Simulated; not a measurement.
## GeH (hydrogen-terminated (001) film, symmetric dihydride, 4 layers): band gap by G0W0 on PBEsol

How far does one-shot GW move the PBEsol gap of GeH (hydrogen-terminated (001) film, symmetric dihydride, 4 layers)?

Method: PBEsol, then G0W0 on it, plane waves, PAW.

## 1. Set-up

The cell holds 8 atoms: 4 Ge and 4 H. Its edges and angles: a = 4.001 Å, b = 4.001 Å, c = 35.300 Å, α = 90.0°, β = 90.0°, γ = 90.0°. It derives from Ge. Vacuum lies along c.

As a file:

```cif
data_structure
_symmetry_space_group_name_H-M 'P 1'
_symmetry_Int_Tables_number 1
_cell_length_a 4.0008
_cell_length_b 4.0008
_cell_length_c 35.3000
_cell_angle_alpha 90.000
_cell_angle_beta 90.000
_cell_angle_gamma 90.000
_cell_volume 565.03
loop_
_atom_site_label
_atom_site_type_symbol
_atom_site_fract_x
_atom_site_fract_y
_atom_site_fract_z
_atom_site_occupancy
Ge1 Ge 0.00000 0.00000 0.44103 1
Ge2 Ge 0.00000 0.50000 0.48007 1
Ge3 Ge 0.50000 0.50000 0.51993 1
Ge4 Ge 0.50000 0.00000 0.55897 1
H5 H 0.30430 0.00000 0.41452 1
H6 H 0.69570 0.00000 0.41452 1
H7 H 0.19570 0.00000 0.58548 1
H8 H 0.80430 0.00000 0.58548 1
```

The structure was relaxed with PBEsol (ions only). The runs that relaxed it are not among those shown. The Coulomb interaction is cut off across the vacuum.

The logs state that the PAW files were generated under PBE.

## 2. Bands along the symmetry lines

Levels along a band path and on the mesh show where this functional puts the band edges.

This step: DFT, PBEsol, plane waves, PAW; PAW set soft_1.

Contents of input.yaml:

```yaml
crystal:
  lattice:
    - [4.000810168, 0.0, 0.0]
    - [0.0, 4.000810168, 0.0]
    - [0.0, 0.0, 35.3]
  atoms:
    - { symbol: Ge, position: [0.0, 0.0, 0.4410317727] }
    - { symbol: Ge, position: [1.0, 0.5, 0.4800650384] }
    - { symbol: Ge, position: [0.5, 0.5, 0.5199349616] }
    - { symbol: Ge, position: [0.5, 1.0, 0.5589682273] }
    - { symbol: H, position: [0.3043042595, 1.0, 0.4145219567] }
    - { symbol: H, position: [0.6956957405, 1.0, 0.4145219567] }
    - { symbol: H, position: [0.1956957405, 1.0, 0.5854780433] }
    - { symbol: H, position: [0.8043042595, 0.0, 0.5854780433] }
  periodic: [true, true, false]
kpoints:
  mp_grid: { grid: [6, 6, 1] }
  band_path:
    path: [[0, 0, 0], [0.5, 0, 0], [0.5, 0.5, 0], [0, 0.5, 0], [0, 0, 0]]
    npoints: 10
hamiltonian:
  xc: pbesol
  pseudopotentials: { kind: paw, paw: { folder: soft_1 }, xc_functional: pbe }
scf:
  occupations: { method: fermi_dirac, width: 0.02 }
  n_extra_bands: 6
output:
  eigenvalues: true
  write_density: true
  write_potential: true
  elf: true
  volumetric_format: npy
```

The run is started by

```
$ dft run input.yaml --threads 3 --pin off --max-ram 92160MiB --backend cuda --events-out ev --progress --plain --runs-dir out --devices 1 --max-vram 13GiB
```

Numbers of over 12 decimals in the logs are rounded to 6 here.

Output:

```text
scf.n_extra_bands = 6 over 30 filled bands (N_el = 60.0): the run solves 36 bands
GPUs: using 1 of 1 available (devices: 1).
Engine: dft, x86_64-unknown-linux-gnu
Pseudopotentials: kind: paw
Pseudopotential: Ge, paw, valence charge 14, recommended cutoff 420 eV (normal), soft_1/Ge.paw
Pseudopotential: H, paw, valence charge 1, recommended cutoff 420 eV (normal), soft_1/H.paw
Functional definition: PBEsol
  exchange = pbesol_x
  correlation = pbesol_c
device memory: the entry about to start is reckoned to put 6.2 GiB on a device that reports 59.8 GiB free (of which the cap on the GPU budget leaves the run 13.0 GiB)
GPU FFT provider: cuFFT
GPU libraries: cuBLAS 13.8.2, cuFFT 12.4.0, cuSOLVER 12.3.4
Crystal: 8 atoms, lattice volume = 565.029 Å³
Basis set: ecut = 420 eV, 11037 PW (Γ)
Bands: 36, of which v1, the nominal top of the filled ones, is band 30 counted from 1 (29 counted from 0)
Symmetry: 8 space group operations
Space group: Pmma (ITA 51), of the structure as read, at distance tolerance 8.3e-5 Å
k-points: 16 of 36
Non-local potential: Ge, projectors of the file, l = 0: 2, l = 1: 2, l = 2: 3, l = 3: 1
Non-local potential: H, projectors of the file, l = 0: 2, l = 1: 1
PAW form: soft (Blöchl's): semilocal exchange-correlation on the pseudo side does not see the compensation charge
PAW frozen core: Ge, regenerated for the run's functional, and the local potential with it (the file was generated under x = pbe(κ = 0.804, μ = 0.219515), c = pbe(β = 0.066725))
PAW one-centre angular grid: Ge, 590 points (default); XC on 64 Gauss nodes
PAW one-centre angular grid: H, 110 points (default); XC on 64 Gauss nodes
Initial density: superposition of atomic densities (neutral atoms: chi_scale 0, normalization atom)
Initial wavefunctions: pseudopotential atomic-orbital guess
GPU buffer pool allocated for 174960 grid points (all kernels)
GPU transforms: local potential and band sums: pruned to the plane-wave sphere, on 27×27×240
Functional: x = pbesol(κ = 0.804, μ = 0.123457), c = pbesol(β = 0.046)
SCF iter   1: F=—  HF=-17076.308138 eV  |F-HF|=—  |Δ(HF+E_count)|=         —  Δρ=2.63e-2  dr2=3.35e0  ethr=3.10e-3  ⟨swp⟩=11.9  Hψ=3061  notcnv=0
preconditioner: auto → Resta (q_TF=auto, 1.877 Å⁻¹)  ε∞=1.3  [insulator: Δε(μ)=1.919 eV  Ē_g=21.502 eV  σ=0.020 eV  W_gap=1.00  n_scr=64 (ndim 8)  ℏωp=12.1 eV  f_vac=0.746  D(μ)=0.00/eV (n_scr^D=0)  ε∞_Penn≈1.3  vacuum switching on, ρ_ref=3.4e-2 e/Å³]
SCF iter   2: F=—  HF=-17075.468906 eV  |F-HF|=—  |Δ(HF+E_count)|=   8.39e-1  Δρ=1.07e-2  dr2=6.28e-1  ethr=3.10e-3  ⟨swp⟩=3.0  Hψ=955  notcnv=0  defer=27
SCF iter   3: F=—  HF=-17075.391381 eV  |F-HF|=—  |Δ(HF+E_count)|=   7.75e-2  Δρ=3.52e-3  dr2=3.54e-1  ethr=1.05e-3  ⟨swp⟩=4.5  Hψ=957  notcnv=0  defer=28
SCF iter   4: F=—  HF=-17075.307955 eV  |F-HF|=—  |Δ(HF+E_count)|=   8.34e-2  Δρ=1.00e-3  dr2=2.86e-3  ethr=5.90e-4  ⟨swp⟩=3.8  Hψ=948  notcnv=0  defer=27
SCF iter   5: F=—  HF=-17075.307882 eV  |F-HF|=—  |Δ(HF+E_count)|=   7.29e-5  Δρ=2.00e-4  dr2=1.78e-4  ethr=4.77e-6  ⟨swp⟩=3.7  Hψ=1189  notcnv=0  defer=26
SCF iter   6: F=—  HF=-17075.307929 eV  |F-HF|=—  |Δ(HF+E_count)|=   4.78e-5  Δρ=3.89e-5  dr2=6.41e-6  ethr=2.96e-7  ⟨swp⟩=2.1  Hψ=1031  notcnv=0  defer=26
SCF iter   7: F=—  HF=-17075.308104 eV  |F-HF|=—  |Δ(HF+E_count)|=   1.74e-4  Δρ=1.26e-5  dr2=5.84e-7  ethr=1.07e-8  ⟨swp⟩=2.9  Hψ=1140  notcnv=0  defer=26
SCF iter   8: F=-17075.308104 eV  HF=-17075.308104 eV  |F-HF|=1.12e-8  |Δ(HF+E_count)|=   3.50e-7  Δρ=3.18e-6  dr2=4.17e-8  ethr=1.67e-10  ⟨swp⟩=14.6  Hψ=2822  notcnv=0
SCF 1 converged in 8 iterations: F = -17075.308104 eV  dr2 = 4.17e-8
  greatest PAW one-centre occupation: 0.998 electrons in one spin orbital (limit 2), on the Ge atom at site 3 (counted from 0), in its partial waves of l = 2
device memory: the entry about to start is reckoned to put 4.3 GiB on a device that reports 60.0 GiB free (of which the cap on the GPU budget leaves the run 13.0 GiB)
NSCF: frozen V_eff on 41 k-points
WARN: The output density's exchange-correlation potential varies sharply where the density is thin. Do not read a vacuum level from v_tot or v_xc, or from such a field of the output density. On a cell that repeats whose density bears no net charge and no dipole along the vacuum's axis use v_es (v_loc + v_h of the components); under efield.dipole_correction with no amplitude use v_es + v_field, which holds any externa [...]
SCF converged after 8 iterations
Free energy (F): -17075.308104 eV
Harris-Foulkes:  -17075.308104 eV  (|F-HF|=1.12e-8)
Internal energy: -17075.308104 eV  (E = F + TS)
E sigma→0 (E₀):  -17075.308104 eV
Fermi energy:    -4.115301 eV
--- Per-component energies (eV) ---
  E_band       = -1343.303173
  E_kinetic    = 424.682784
  E_local      = -148434.597817  (includes V_loc(G=0)·N_el)
  E_nonlocal   = 883.436222
  E_hartree    = 73631.886192
  E_xc         = -318.191501
  E_vxc        = -304.685773  (∫ρ·V_xc dr)
  E_paw        = -7895.337474  (= ΣΔE_a)
  E_vpaw       = -1175.911239  (= ΣTr[D̂ρ^β])
  E_aug_tail   = -0.003657  (compensation charges beyond the density's cutoff)
  E_ewald      = 64629.145395
  E_core_change = 3.671751  (= ΣΔE_core)
  E_smearing   = -0.000000  (= −TS)
  E_closure    = -0.000000  (closes the sum)
  Σ components = -17075.308104   (vs F -17075.308104, Δ=0.00e0)
--- Band table (eV; the first three rows and the last of 16) ---
  k-point 0: bands = [... 26 lower, -6.6281, -6.5425, -5.0808, -5.0699, -3.1786, -3.0232, -2.7931, -0.7618 (-0.7618°), ... 2 higher]
  k-point 1: bands = [... 26 lower, -6.5865, -6.4833, -6.2097, -5.1309, -2.9559, -1.7910, -1.4367 (-1.4367°), -1.2561 (-1.2561°), ... 2 higher]
  k-point 2: bands = [... 26 lower, -6.7070, -6.5037, -6.4379, -5.3433, -2.9699, -2.3133, -0.9269 (-0.9269°), -0.2062 (-0.2062°), ... 2 higher]
  k-point 15: bands = [... 26 lower, -7.5359, -7.5359, -7.4758, -7.4758, -2.1141, -2.1141, -1.8951, -1.8951, ... 2 higher]
  ° read free of the cell's end (the report's vacuum.weakly_bound_levels)
```

Elapsed: 19 s, on 1 × NVIDIA H100 80GB HBM3 (shared by 6 runs) with 3 threads of AMD EPYC 7R13 (Zen 3), shared host; peak memory 1.1 GiB; 13 s of CPU time.

This step gave:

- filled bands: 30
- gap: 1.891 eV
- valence top at: Γ
- conduction bottom at: Γ
- least direct gap: 1.891 eV
- cell height: 35.30 Å
- thickness between outer atoms: 6.035 Å
- ionisation potential (top face): 5.070 eV
- electron affinity (top face): 3.179 eV

Over mesh and path the gap is 1.891 eV, direct, at k = Γ. The program's warnings for this run: xc potential rough in thin density.

Electronic bands along the path, in eV, zero at the top of the highest nominally filled band:

```tsv
point	band 27	band 28	band 29	band 30	band 31	band 32	band 33	band 34
Γ	-1.56	-1.47	-0.01	0.00	1.89	2.05	2.28	4.31
halfway	-2.15	-1.21	-0.62	-0.03	2.05	2.58	3.60	5.06
X	-1.52	-1.52	-0.44	-0.44	2.34	2.34	4.19	4.19
halfway	-2.21	-2.21	-1.71	-1.71	3.03	3.03	4.28	4.28
S	-2.47	-2.47	-2.41	-2.41	2.96	2.96	3.17	3.17
halfway	-2.86	-2.31	-1.77	-1.76	3.23	3.39	3.58	3.96
Y	-1.69	-1.34	-1.29	-0.49	1.95	2.76	4.33	5.03
halfway	-1.85	-1.44	-1.25	-0.15	2.15	2.94	4.03	4.78
Γ	-1.56	-1.47	-0.01	0.00	1.89	2.05	2.28	4.31
```

Electrostatic potential energy in the ca plane at fractional y = 0.000, with atoms of Ge and H within 0.2 Å of it. With pseudopotentials it is smooth inside the atoms' cores, unlike the true potential.

Ten even steps from '0' (-27 eV) to '9' (0 eV), each cell a mean:
```
99999972011068999999998679999999999999999999
99999974100379999998885028999999999999999999
99999810455789999987543038999999999999999999
99999700688999999862001479999999999999999999
99999866899999999840110379999999999999999999
99999988999999999840110279999999999999999999
99999833799999999851000489999999999999999999
99999700577899999975223258999999999999999999
99999842322589999998774018999999999999999999
99999973000168999999997248999999999999999999
99999971121058999999998889999999999999999999
```
Columns run along c (16.0 Å, from fractional 0.35 to 0.80 of the cell; values clipped at the 3rd and 97th percentile), rows up along a (4.0 Å). Atoms in or near the plane, at fractional coordinates: Ge at (0.44, 0.00), Ge at (0.56, 0.50), H at (0.41, 0.30), H at (0.41, 0.70), H at (0.59, 0.20), H at (0.59, 0.80).

ELF in the ca plane at fractional y = 0.000, with atoms of Ge and H within 0.2 Å of it. It is the smooth field of the valence electrons, not physical close to the nuclei.

Ten even steps from '0' (0.00 × 1e-1) to '9' (9.98 × 1e-1), each cell a mean:
```
00012454211343100000136775200000000000000000
00136898533442000012379999730000000000000000
00158999864321000133469999841000000000000000
00137999963110001344336898520000000000000000
00013566521000001443222554200000000000000000
00001344310000002442232443100000000000000000
00025899852100001343224676310000000000000000
00158999964210000234458999731000000000000000
00148999744432000023479999841000000000000000
00014676322443100001258997410000000000000000
00001343241344100000013432100000000000000000
```
Columns run along c (16.0 Å, from fractional 0.35 to 0.80 of the cell), rows up along a (4.0 Å). Atoms in or near the plane, at fractional coordinates: Ge at (0.44, 0.00), Ge at (0.56, 0.50), H at (0.41, 0.30), H at (0.41, 0.70), H at (0.59, 0.20), H at (0.59, 0.80).

## 3. One-shot GW

G0W0 replaces the xc potential by a self-energy built once from the orbitals of the start. Levels are corrected in the window of bands that the input names, at points of the mesh.

This step: G0W0 on PBEsol, plane waves, PAW; PAW set soft_1.

input.yaml, the sections that differ from step 2:

```yaml
kpoints:
  mp_grid: { grid: [4, 4, 1] }
scf:
  occupations: { method: fixed }
  convergence: { dr2_threshold: 1.0e-10 }
gw:
  n_empty_bands: 833
  ecut_chi: 75.0
  qp_bands: [v2, c2]
  qp_kpoints: band_edges
  screening: { model: contour_deformation }
# crystal, hamiltonian: as in step 2
# output: removed
```

Output:

```text
GPUs: using 1 of 1 available (devices: 1).
[...]
GPU FFT provider: cuFFT
GPU libraries: cuBLAS 13.8.2, cuFFT 12.4.0, cuSOLVER 12.3.4
Crystal: 8 atoms, lattice volume = 565.029 Å³
Basis set: ecut = 420 eV, 11037 PW (Γ)
Bands: 38, of which v1, the nominal top of the filled ones, is band 30 counted from 1 (29 counted from 0)
Symmetry: 8 space group operations
[...]
k-points: 9 of 16
[...]
GPU buffer pool allocated for 174960 grid points (all kernels)
[...]
SCF iter   1: F=—  HF=-17076.184374 eV  |F-HF|=—  |Δ(HF+E_count)|=         —  Δρ=2.65e-2  dr2=3.41e0  ethr=3.10e-3  ⟨swp⟩=5.6  Hψ=1294  notcnv=0  defer=50
[...]
SCF iter  11: F=-17075.171854 eV  HF=-17075.171854 eV  |F-HF|=4.37e-11  |Δ(HF+E_count)|=  1.75e-10  Δρ=3.79e-8  dr2=8.00e-12  ethr=1.00e-12  ⟨swp⟩=17.1  Hψ=1894  notcnv=0
SCF 1 converged in 11 iterations: F = -17075.171854 eV  dr2 = 8.00e-12
[...]
NSCF: frozen V_eff on 9 k-points
the band table was solved once the SCF had ended and its energy, with any forces and stress, was formed, with the checks that follow a solve (1685 applications of the Hamiltonian). They found nothing against the state; the energy, forces and stress were not computed again (output.eigenvalues in the input reference)
[...]
G₀W₀ screening: q 1/9
[... further progress lines ...]
SCF converged after 11 iterations
Free energy (F): -17075.171854 eV
[...]
Internal energy: -17075.171854 eV  (E = F + TS)
E sigma→0 (E₀):  -17075.171854 eV
Fermi energy:    -5.042300 eV
[...]
--- Band table (eV; the first three rows and the last of 9) ---
  k-point 0: bands = [... 26 lower, -6.6004, -6.5206, -5.0533, -5.0423, -3.1557, -3.0011, -2.7698, -0.7422 (-0.7421°), ... 4 higher]
  k-point 1: bands = [... 26 lower, -6.8983, -6.4930, -6.2906, -5.1880, -2.8969, -2.1078, -1.0132 (-1.0132°), -0.2814 (-0.2815°), ... 4 higher]
  k-point 2: bands = [... 26 lower, -6.7329, -6.3852, -6.3384, -5.5266, -3.0963, -2.2902, -0.7180, -0.0187, ... 4 higher]
  k-point 8: bands = [... 26 lower, -7.5137, -7.5137, -7.4491, -7.4491, -2.0937, -2.0937, -1.8706, -1.8706, ... 4 higher]
  ° read free of the cell's end (the report's vacuum.weakly_bound_levels)
--- G₀W₀: contour deformation, 6 samples at zero and on the imaginary axis and 1 off it, 16 q-points, 833 empty bands' worth ---
  eigenvalues of the whole cell's RPA ε∞ on this k-mesh (on a slab, of 1 + 4πα/V) = 1.1741, 4.0135, 4.3845; static W/v taken at q = 0 is 0.446442
  bands read: the sum over 863 bands ends inside a degenerate multiplet in 3 slots, whose members it reads at an even weight; the widest, k=6: bands 863 to 864 (counted from 1) at 1/2 each
  gw.qp_kpoints: band_edges: 6 of 9 stored k-points solved, in 1 pass; an edge of the gap read off the rows below is read off those points alone
    valence top: of the k-points left out ik 4 came nearest to being solved in a further pass, in band 30 (counted from 1, as in the quasiparticle table): it holds the edge there only if its correction is more favourable than any solved in that band by at least 0.909 eV; those differ by 0.145 eV
    conduction bottom: of the k-points left out ik 7 came nearest to being solved in a further pass, in band 31 (counted from 1, as in the quasiparticle table): it holds the edge there only if its correction is more favourable than any solved in that band by at least 0.946 eV; those differ by 0.327 eV
    ik  band        ε_KS         Σx   Σc(E_QP)       V_xc       Z   E_QP_lin       E_QP  E_QP is
     0    29     -5.0533   -15.2549     1.0573   -13.7112  0.7397    -5.5468    -5.5397  root
     0    30     -5.0423   -16.1010     1.4771   -13.9906  0.7371    -5.6881    -5.6756  root
     0    31     -3.1557    -9.4239    -3.5271   -13.6231  0.7517    -2.4696    -2.4837  root
     0    32     -3.0011    -7.4554    -3.4847   -11.3244  0.7507    -2.6124    -2.6167  root
     1    29     -6.2906   -14.8896     1.4201   -12.9394  0.7286    -6.8299    -6.8206  root
     1    30     -5.1880   -16.0016     1.4418   -13.9566  0.7365    -5.8025    -5.7911  root
     1    31     -2.8969    -8.7052    -3.6757   -12.9375  0.7472    -2.3308    -2.3404  root
     1    32     -2.1078    -6.8281    -3.4838   -10.7938  0.7575    -1.6187    -1.6259  root
     2    29     -6.3384   -16.9633     2.4342   -13.6264  0.7191    -7.2738    -7.2411  root
     2    30     -5.5266   -15.4183     1.2445   -13.6816  0.7365    -6.0260    -6.0188  root
     2    31     -3.0963    -8.4652    -3.5533   -12.5621  0.7525    -2.5438    -2.5528  root
     2    32     -2.2902    -8.0819    -3.5758   -12.2473  0.7491    -1.6896    -1.7006  root
     3    29     -5.6713   -15.5574     1.4566   -13.4924  0.7348    -6.2914    -6.2796  root
     3    30     -5.0687   -15.4393     1.0925   -13.8588  0.7391    -5.5637    -5.5566  root
     3    31     -2.9962    -8.2118    -3.4520   -12.1245  0.7499    -2.5292    -2.5355  root
     3    32     -2.4662    -8.9017    -3.5824   -13.0687  0.7471    -1.8706    -1.8817  root
     6    29     -5.4831   -15.5112     1.2663   -13.7271  0.7350    -6.0093    -6.0009  root
     6    30     -5.4831   -15.5112     1.2663   -13.7271  0.7350    -6.0093    -6.0009  root
     6    31     -2.7121    -8.8866    -3.5140   -12.9471  0.7474    -2.1564    -2.1656  root
     6    32     -2.7121    -8.8866    -3.5140   -12.9471  0.7474    -2.1564    -2.1656  root
     8    29     -7.4491   -14.7017     1.8638   -12.2741  0.7126    -8.0255    -8.0129  root
     8    30     -7.4491   -14.7017     1.8638   -12.2741  0.7126    -8.0255    -8.0129  root
     8    31     -2.0937    -6.5051    -3.5364   -10.3866  0.7501    -1.7450    -1.7486  root
     8    32     -2.0937    -6.5051    -3.5364   -10.3866  0.7501    -1.7450    -1.7486  root
```

The job ended after 40 s (1 × NVIDIA H100 80GB HBM3 (shared by 6 runs) with 3 threads; peak memory 3.6 GiB).

Numbers from this step:

- bands summed: 863
- plane waves in the screening matrix: 797
- q-points in the mesh: 16
- G0W0 gap over the corrected points: 2.923 eV
- k of the valence top: 0, 0, 0
- k of the conduction bottom: 0, 0, 0
- starting gap on the mesh: 1.887 eV
- Z at the valence top: 0.7397
- Z at the conduction bottom: 0.7507
- least direct G0W0 gap over the corrected points: 2.923 eV

Over 6 of 9 irreducible mesh points the G0W0 gap is 2.923 eV, direct, at k = Γ. The PBEsol gap of this run on the mesh is 1.887 eV. Other states bound it: the two that bound the G0W0 gap lie 2.052 eV apart in PBEsol, so state for state the correction is 2.923 − 2.052 = +0.871 eV, while gap against gap it is 2.923 − 1.887 = +1.036 eV. The start of this run differs from the step before in mesh (6×6×1 and 4×4×1).

Labels follow the order of the start: v1 is the top filled band, c1 the lowest empty one; levels that stay degenerate share a row, the window can cut a multiplet, doubted levels are not marked in this list, bands outside the window were not corrected, and the list may be a part of the corrected levels. Levels before and after the correction, in eV, zero at the valence-band top of each column:

```tsv
	conduction bottom	valence top
Kohn-Sham	1.89	0.00
G0W0	2.92	0.00
```

```tsv
	level	occupation	energy (eV)
Kohn-Sham	Γ v2	2	-0.011
Kohn-Sham	Γ v1	2	0.000
Kohn-Sham	Γ c1	0	1.887
Kohn-Sham	Γ c2	0	2.041
G0W0	Γ v2	2	0.000
G0W0	Γ v1	2	-0.136
G0W0	Γ c1	0	3.056
G0W0	Γ c2	0	2.923
```

The parts of the quasiparticle energy for the two states that bound the G0W0 gap, in eV on the run's own scale (QP = start + Σx + Σc − Vxc, with Σc at the quasiparticle energy):

```tsv
edge	k	band	start	Σx	Σc	Vxc	Z	QP
valence top	Γ	29	−5.053	−15.255	1.057	−13.711	0.740	−5.540
conduction bottom	Γ	32	−3.001	−7.455	−3.485	−11.324	0.751	−2.617
```

[end of part 1 of 2]

[Paths, hosts, dates, memory and timing lines, banners, echoed tables and standing remarks are left out of the program output.]

[Logs are printed without paths, hosts, clocks, repeated set-up lines and the standing remarks that a program may print on its own settings, such as how far it seeks lower states.]

[Runs of the session that timed out or met a known fault of the program may be left out.]

[Cells called generated may have been cut or substituted from an entry of the Crystallography Open Database or the Materials Project.]

[Hosts, paths, dates, database ids (printed as entryN), source tags and the programs' standing remarks are cut or masked in the printed files.]
